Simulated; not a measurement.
# BiSb (model cell, started as rocksalt type), mode at Γ of 109.3i cm⁻¹, pattern of space group no. 107: energy from the parent against largest atomic shift, fitted and tested on a withheld row

System: BiSb (model cell, started as rocksalt type), mode at Γ of 109.3i cm⁻¹, pattern of space group no. 107, 1 Bi and 1 Sb in the cell. Cell as run: a = 4.523, b = 4.523, c = 4.523 Å, angles 60.0, 60.0, 60.0°, 2 atoms. From the study “BiSb (model cell, started as rocksalt type): a soft mode frozen in”.

Method: DFT PBE, scalar-relativistic, plane waves, PAW. Settings shared by all rows: cutoff 420 eV, 12×12×12 k-mesh, Methfessel-Paxton occupations, smearing width 0.15 eV. Each path keeps the symmetry of its pattern, so a lower phase may lie along a pattern not tried. Spin-orbit coupling is left out, which can matter for the heavy elements here. A phonon run warned that its eigensolver left some bands unconverged in a pass. The starting cell was built on a prototype and not taken from a measurement, so the phase need not exist.

Computed values, one withheld:

```
largest atomic shift (Å)  energy from the parent (meV/atom)
                       0                               0.00
                    0.04                              -3.29
                    0.08                             -11.42
                    0.14                                  ?
                    0.22                              -9.73
                    0.32                              78.34
```

**Question.** What energy from the parent should the row at largest atomic shift = 0.14 Å hold? Fit a suitable law to the other rows.

**Law.** Measured from the parent, where it is zero, the energy is expanded in even powers of the amplitude, as for a mode whose two signs are alike. In symbols, E = c2 u² + c4 u⁴ + c6 u⁶, with energy from the parent in meV/atom.

**Fit.** Least squares on 4 rows gives c2 = -2093.25, c4 = 49118.7 and c6 = -207086.

```
largest atomic shift (Å)  computed      fit  computed − fit
                    0.04     -3.29   -3.224          -0.066
                    0.08    -11.42  -11.439           0.019
                    0.22     -9.73   -9.729          -0.001
                    0.32     78.34   78.341          -0.001
```

The quadratic term is negative, so the parent is unstable along this mode; the fit's minimum lies at u = 0.159 Å, 24.9 meV/atom down.

**Prediction.** At largest atomic shift = 0.14 Å the law predicts -23.718 meV/atom. The computed value is -20.81 meV/atom, 2.908 above the prediction (12.3 % of it). The row lies between fitted rows, so this is an interpolation.

So the prediction fails: the law follows the fitted rows but not this one.

Wall times in the study that this comes from, which may hold more runs than are used here (PBE, BiSb, 2 atoms, cutoff 420 eV), all on 4 threads of Arm Neoverse V2, shared host:

| run | k-mesh | q-mesh | runs | wall time |
| --- | --- | --- | --- | --- |
| SCF | 6×6×6 | – | 1 | 0.47 s |
| cell relaxation | 10×10×10 | – | 1 | 4.9 s |
| cell relaxation | 12×12×12 | – | 1 | 3.8 s |
| DFPT phonons | 12×12×12 | – | 1 | 14 s |
| DFPT phonons | 12×12×12 | 4×4×4 | 1 | 7 min |
| SCF | 12×12×12 | – | 6 | 1.1 to 4 s each |

[Logs are printed without paths, hosts, clocks, repeated set-up lines and the standing remarks that a program may print on its own settings, such as how far it seeks lower states.]

[Hosts, paths, dates, database ids (printed as entryN), source tags and the programs' standing remarks are cut or masked in the printed files.]
